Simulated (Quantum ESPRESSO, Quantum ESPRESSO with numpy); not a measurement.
# Band extrema and thermoelectric coefficients of CdTe, part 2 of 2

Aim: where do the bands of CdTe have their extrema, how heavy are electrons and holes, and what Seebeck coefficient follows?

Quantum ESPRESSO 7.5; DFT PBEsol, scalar-relativistic, plane waves, GBRV ultrasoft pseudopotentials.

So far. Step 6 (Bands along a path): On this path the gap is direct, 0.63 eV, with the valence top at Γ and the conduction bottom at Γ. Step 7 (Effective masses): The refined gap is 0.630 eV, within a few meV of the value on the ground-state mesh. The valence top is threefold here, which spin–orbit coupling would split.

### Step 8. Transport from the interpolated bands

The bands are interpolated by star functions and summed on a fine mesh. With rigid bands and one relaxation time τ, the Seebeck coefficient is free of τ and the conductivities scale with it.

This step: DFT PBEsol, scalar-relativistic, plane waves, GBRV ultrasoft pseudopotentials (Quantum ESPRESSO with numpy post-processing).

This step gave:

```
hole density-of-states mass at 300 K     : 1.53 m_e, all valleys
electron density-of-states mass at 300 K : 0.0646 m_e, all valleys; rough where light
gap used                                 : 0.6297 eV
```

Rigid bands, constant relaxation time; rows that the mesh does not resolve are left out; x, y and z agree. Transport, by row:

```
T (K)  doping (cm^-3, + holes)  mu - E_VBM (eV)  S x (uV/K)  sigma/tau x (1/(Ω m s))  kappa_e/tau x (W/(m K s))  S² sigma/tau x (W/(m K² s))  R_H, B along z (cm³/C)  Lorenz number (1e-8 V²/K²)  conductivity mass (m_e)  minority/majority carriers  mean S with tau ~ 1/DOS (uV/K)
  300                 -1.00e21            1.864       -38.2                  8.17e19                    5.94e14                      1.19e11                -0.00471                        2.42                    0.345                    2.30e-33                            -6.4
  300                 -3.00e20            1.611       -14.5                  2.76e19                    2.10e14                       5.84e9                 -0.0181                        2.54                    0.306                    1.40e-28                            11.1
  300                 -1.00e20            1.283       -16.7                  1.43e19                    1.04e14                       3.96e9                 -0.0605                        2.44                    0.198                    1.30e-22                               3
  300                 -3.00e19            1.015       -26.4                  6.59e18                    4.79e13                       4.59e9                  -0.208                        2.42                    0.128                    1.40e-17                            -0.4
  300                  1.00e17           0.1592       762.3                  5.06e15                    2.76e10                       2.94e9                    77.8                        1.82                    0.557                     5.10e-8                           708.9
  300                  1.00e18           0.0995         564                  5.06e16                    2.76e11                      1.61e10                    7.77                        1.82                    0.557                    5.10e-10                             511
  300                  3.00e18           0.0708       469.6                  1.52e17                    8.28e11                      3.35e10                    2.58                        1.82                    0.557                    5.60e-11                           417.1
  300                  1.00e19           0.0384       366.7                  5.08e17                    2.77e12                      6.83e10                   0.769                        1.82                    0.555                    4.80e-12                             316
  300                  3.00e19           0.0066       274.3                  1.54e18                    8.40e12                      1.16e11                   0.251                        1.82                     0.55                    4.70e-13                           228.3
  300                  1.00e20          -0.0359       176.8                  5.21e18                    2.92e13                      1.63e11                  0.0711                        1.87                    0.541                    2.70e-14                           141.7
  300                  3.00e20          -0.0949        98.7                  1.56e19                    9.71e13                      1.51e11                  0.0222                        2.08                    0.544                    9.20e-16                            70.6
  300                  1.00e21          -0.2166        48.3                  4.78e19                    3.37e14                      1.12e11                 0.00602                        2.35                    0.589                    2.50e-18                            28.2
  600                 -3.00e20            1.592       -40.4                  2.79e19                    4.90e14                      4.55e10                 -0.0182                        2.93                    0.303                    2.00e-14                            24.7
  600                 -1.00e20            1.274       -34.7                  1.41e19                    2.06e14                      1.70e10                 -0.0613                        2.43                      0.2                    2.90e-11                             5.5
  600                 -3.00e19            1.003       -54.5                  6.41e18                    8.93e13                      1.91e10                  -0.211                        2.32                    0.132                     1.80e-8                            -7.5
  600                 -1.00e19            0.831       -92.5                  2.79e18                    3.60e13                      2.39e10                   -0.64                        2.15                    0.101                     1.50e-6                           -30.4
  600                 -1.00e18           0.6283      -241.4                  3.47e17                    3.92e12                      2.02e10                   -6.38                        1.89                   0.0813                     7.60e-4                          -184.2
  600                 -1.00e17           0.5027      -409.7                  3.92e16                    9.93e11                       6.58e9                   -57.4                        4.22                        -                       0.079                          -369.8
  600                  1.00e17           0.3716       299.1                  8.66e15                    2.73e12                       7.75e8                   -70.6                        52.5                        -                       0.081                          -564.9
  600                  1.00e18           0.2567       636.7                  5.10e16                    9.90e11                      2.07e10                    6.45                        3.23                    0.553                     9.60e-4                            29.5
  600                  3.00e18           0.1997       551.1                  1.52e17                    1.77e12                      4.62e10                    2.27                        1.94                    0.556                     1.10e-4                           410.5
  600                  1.00e19           0.1367       448.6                  5.06e17                    5.44e12                      1.02e11                   0.683                        1.79                    0.556                     9.40e-6                           394.2
  600                  3.00e19           0.0775       354.8                  1.52e18                    1.63e13                      1.91e11                   0.226                        1.79                    0.557                     1.00e-6                           308.9
  600                  1.00e20           0.0071       253.7                  5.05e18                    5.55e13                      3.25e11                  0.0667                        1.83                    0.558                     7.70e-8                           210.8
  600                  3.00e20          -0.0723       167.4                  1.50e19                    1.75e14                      4.19e11                  0.0214                        1.95                    0.565                     5.50e-9                           127.3
  600                  1.00e21           -0.206        92.3                  4.71e19                    6.15e14                      4.02e11                 0.00586                        2.18                    0.598                    1.20e-10                            57.8
  900                 -1.00e20            1.257         -55                  1.38e19                    3.15e14                      4.17e10                 -0.0625                        2.54                    0.204                     2.50e-7                             6.3
  900                 -3.00e19           0.9825       -82.8                  6.12e18                    1.24e14                      4.20e10                  -0.217                        2.25                    0.138                     2.90e-5                           -16.9
  900                 -1.00e19           0.8033      -133.2                  2.58e18                    4.82e13                      4.58e10                  -0.655                        2.08                    0.109                     8.70e-4                             -60
  900                 -3.00e18           0.6647      -208.8                  8.95e17                    1.85e13                      3.90e10                   -2.14                        2.29                   0.0961                       0.017                          -143.1
  900                 -1.00e18           0.5751      -261.9                  3.63e17                    1.53e13                      2.49e10                   -5.36                        4.68                        -                        0.14                          -220.7
  900                 -1.00e17           0.5051      -228.4                  1.77e17                    2.33e13                       9.23e9                   -9.98                        14.7                        -                         0.8                          -290.3
  900                  1.00e17           0.4877      -188.3                  1.52e17                    2.65e13                       5.39e9                   -10.8                        19.4                        -                         0.8                          -308.2
  900                  1.00e18           0.4224       127.6                  1.14e17                    3.46e13                       1.86e9                   -7.44                        33.6                        -                        0.15                          -371.5
  900                  3.00e18           0.3481       458.5                  1.72e17                    2.47e13                      3.63e10                  0.0712                        15.9                    0.502                       0.023                          -392.8
  900                  1.00e19           0.2557       485.2                  4.98e17                    1.57e13                      1.17e11                   0.565                         3.5                    0.567                      0.0021                           -97.9
  900                  3.00e19           0.1688       404.7                  1.47e18                    2.66e13                      2.41e11                    0.21                        2.01                    0.575                     2.30e-4                           244.9
  900                  1.00e20            0.069       304.4                  4.88e18                    8.17e13                      4.52e11                   0.063                        1.86                    0.578                     1.90e-5                           246.1
  900                  3.00e20          -0.0344       215.3                  1.44e19                    2.49e14                      6.69e11                  0.0205                        1.91                    0.585                     1.70e-6                           167.4
  900                  1.00e21          -0.1868       130.1                  4.60e19                    8.60e14                      7.80e11                 0.00566                        2.08                    0.612                     7.20e-8                            85.9
```

Mean of the diagonal. Seebeck coefficient against p-type doping:

```
p-type doping (cm^-3)  300 K (μV/K)  600 K (μV/K)  900 K (μV/K)
               1.0e17           762           299          -188
               1.0e18           564           637           128
               3.0e18           470           551           458
               1.0e19           367           449           485
               3.0e19           274           355           405
               1.0e20           177           254           304
               3.0e20          98.7           167           215
               1.0e21          48.3          92.3           130
```

The density of states by energy, zero at the valence-band maximum; read off at these points:

```
energy (eV)  density of states (states/eV/cell)
      -1.50                                2.13
      -1.46                                2.24
      -1.40                                2.20
      -1.30                                2.06
      -1.20                                2.08
      -1.10                                2.05
      -1.00                                2.09
      -0.90                                2.04
      -0.80                                2.05
      -0.70                                1.47
      -0.60                                1.14
      -0.50                                0.86
      -0.40                               0.776
      -0.30                               0.620
      -0.20                               0.493
      -0.10                               0.308
       0.00                               0.029
       0.10                                   0
       0.20                                   0
       0.30                                   0
       0.40                                   0
       0.50                                   0
       0.60                                   0
       0.70                                   0
       0.80                               0.004
       0.90                               0.005
       1.00                               0.009
       1.10                               0.016
       1.20                              0.0250
       1.30                               0.025
       1.40                              0.0510
       1.50                               0.044
       1.60                               0.067
       1.70                               0.106
       1.80                               0.297
       1.90                               0.460
       2.00                               0.538
       2.10                               0.553
```

The hot, lightly doped rows show conduction by both carriers. Its onset is set by the gap, which a semilocal level does not get right.

Settings: bands on 18×18×18 points, 1247 star functions (5 a point), sums on 108×108×108; no shift of the gap.

The thermal density-of-states mass of electrons, 0.065 mₑ, differs from 0.053 mₑ from the curvature and the valley count: the sum on the mesh is rough for so light a band.

### Step 9. Summary of results

| Item | Value |
| --- | --- |
| gap | 0.630 eV, direct |
| valence-band maximum | Γ |
| conduction-band minimum | Γ |
| electron masses (mₑ) | 0.0531, 0.0531, 0.0531 |
| hole masses along [100], from the top branch down (mₑ) | 0.504, 0.504, 0.0539 |
| hole masses along [111], from the top branch down (mₑ) | 1.09, 1.09, 0.0484 |
| Seebeck coefficient at 300 K, p-type 1e19 cm⁻³ (x, y, z) | 367, 367, 367 µV/K |

CdTe has a direct gap of 0.63 eV at this level, from Γ to Γ, with conductivity masses of 0.053 mₑ (from the curvature) for electrons and 0.56 mₑ (thermal average) for holes. The conduction valley is nearly isotropic. It turns non-parabolic quickly (1.6 per eV), so the mass rises with filling. The valence top is 3-fold degenerate, so holes have several branches whose masses depend on direction. Spin–orbit coupling, left out here, would split a branch off, which lowers the hole density of states and the p-type Seebeck coefficient. At 1e20 cm⁻³ and 300 K the power factor over τ is larger for holes, by a factor of 41; equal relaxation times are assumed, which favours heavy bands. At low doping and high temperature, carriers excited across this gap cut the Seebeck coefficient and raise the Lorenz number. In a two-band k·p picture mₑ/m* = 1 + E_P/E_g, which gives a Kane energy of 11 eV: the mass scales with the gap, so a level that opens the gap makes the electrons heavier. Between 1e17 and 1e18 cm⁻³ the Seebeck coefficient of holes falls by 198 µV/K, the (k/e) ln 10 = 198 µV/K a decade of a non-degenerate gas. The Lorenz number goes from 1.82 there (1.86 for one parabolic band at constant τ) to 2.35 at 1e21 cm⁻³, near the degenerate limit of 2.44, in 1e-8 V²/K². Semilocal functionals usually give gaps that are too small, and light masses that are too light along with them. Spin–orbit coupling is left out, which can shift and split bands of the heavier elements.

Wall times in the study that this comes from, which may hold more runs than are used here (Quantum ESPRESSO's pw.x, PBEsol, CdTe, 2 atoms, cutoff 40 Ry), all on 4 MPI ranks of Arm Neoverse V2, shared host:

| run | k-mesh | dense mesh | runs | wall time |
| --- | --- | --- | --- | --- |
| SCF | 6×6×6 | – | 2 | 3.5 to 4.5 s each |
| cell relaxation | 6×6×6 | – | 1 | 16 s |
| states at fixed density | 18×18×18 | 18×18×18 | 1 | 29 s |
| bands at fixed density | – | – | 2 | 8.7 to 16 s each |

Each time is that of one step. Some steps read the files of earlier runs, which need not all be listed here.

[Launcher and loader lines and one remark on files are left out of these logs.]

[Logs are printed without paths, hosts, clocks, repeated set-up lines and the standing remarks that a program may print on its own settings, such as how far it seeks lower states.]

[Hosts, paths, dates, database ids (printed as entryN), source tags and the programs' standing remarks are cut or masked in the printed files.]
